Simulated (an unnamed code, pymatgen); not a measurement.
# From a powder pattern to the unit cell

A single-phase powder gives the lines below with Mo Kα (mean) X-rays, λ = 0.71073 Å. It contains Cu, Ni and S. Its calculated density is 4.81 g/cm³.

Calculated pattern (pymatgen): kinematic powder X-ray diffraction, neutral independent atoms without anomalous dispersion, Lorentz-polarisation factor of an unpolarised beam without monochromator, no thermal factor. Listed are all lines between 0° and 25°.

```csv
2θ (°),I
8.057,73.4
8.104,41.8
11.404,0.2
14.006,89.6
16.155,17.6
16.249,8.4
18.077,30.1
18.098,22.0
18.161,29.8
19.838,1.3
19.896,0.1
22.924,49.8
22.991,100.0
24.335,8.5
24.351,9.3
24.398,17.1
24.477,2.2
```

Q: What are the crystal system, the lattice parameters and the possible space groups?

A cell with tetragonal axes accounts for every line: 1/d² = (h² + k²)/a² + l²/c². Least squares over the listed lines gives 1/a² = 0.039086 and 1/c² = 0.039538 Å⁻².

```
2θ (°)  1/d² obs  hkl  1/d² calc
 8.057   0.03908  100    0.03909
 8.104   0.03954  001    0.03954
11.404   0.07817  110    0.07817
14.006   0.11771  111    0.11771
16.155   0.15634  200    0.15634
16.249   0.15816  002    0.15815
18.077   0.19543  210    0.19543
18.098   0.19588  201    0.19588
18.161   0.19724  102    0.19724
19.838   0.23496  211    0.23497
19.896   0.23632  112    0.23632
22.924   0.31270  220    0.31269
22.991   0.31450  202    0.31450
24.335   0.35178  300    0.35178
24.351   0.35223  221    0.35223
24.398   0.35357  212    0.35358
24.477   0.35583  003    0.35584
```

Cell: a = 5.0581 Å, c = 5.0291 Å; volume 128.7 Å³.

In the true structure no condition holds for general hkl: the lattice is primitive. The space group sets no further condition on zones or rows. Absences alone leave P4, P-4, P4/m, P422, P4mm, P-42m, P-4m2 and P4/mmm; intensities must choose among them.

The cell's mass is ρV/1.6605 = 373 u, which 2 × CuNiS2 (186.37 u each) matches.

The structure behind the pattern is CuNiS2 in P-42m (no. 111):

```csv
site,atom,x,y,z
1c,Cu,0,0,1/2
1a,Cu,0,0,0
2e,Ni,0,1/2,0
4n,S,0.2662,0.7338,0.2491
```

The structure is made up (other elements in a known structure type) and was relaxed with DFT (PBEsol) in that symmetry; it need not be stable.

Run times and hardware (CuNiS2), all on 4 threads of Arm Neoverse V2, shared host:

| program | run | level | atoms | k-mesh | cutoff | wall time |
| --- | --- | --- | --- | --- | --- | --- |
| pymatgen | X-ray powder pattern | – | – | – | – | 1.1 s |
| unnamed code | cell relaxation | PBEsol, spin-polarised | 8 | 5×5×5 | 420 eV | 71 s |

[Logs are printed without paths, hosts, clocks, repeated set-up lines and the standing remarks that a program may print on its own settings, such as how far it seeks lower states.]

[A formula made up here can match a known compound.]
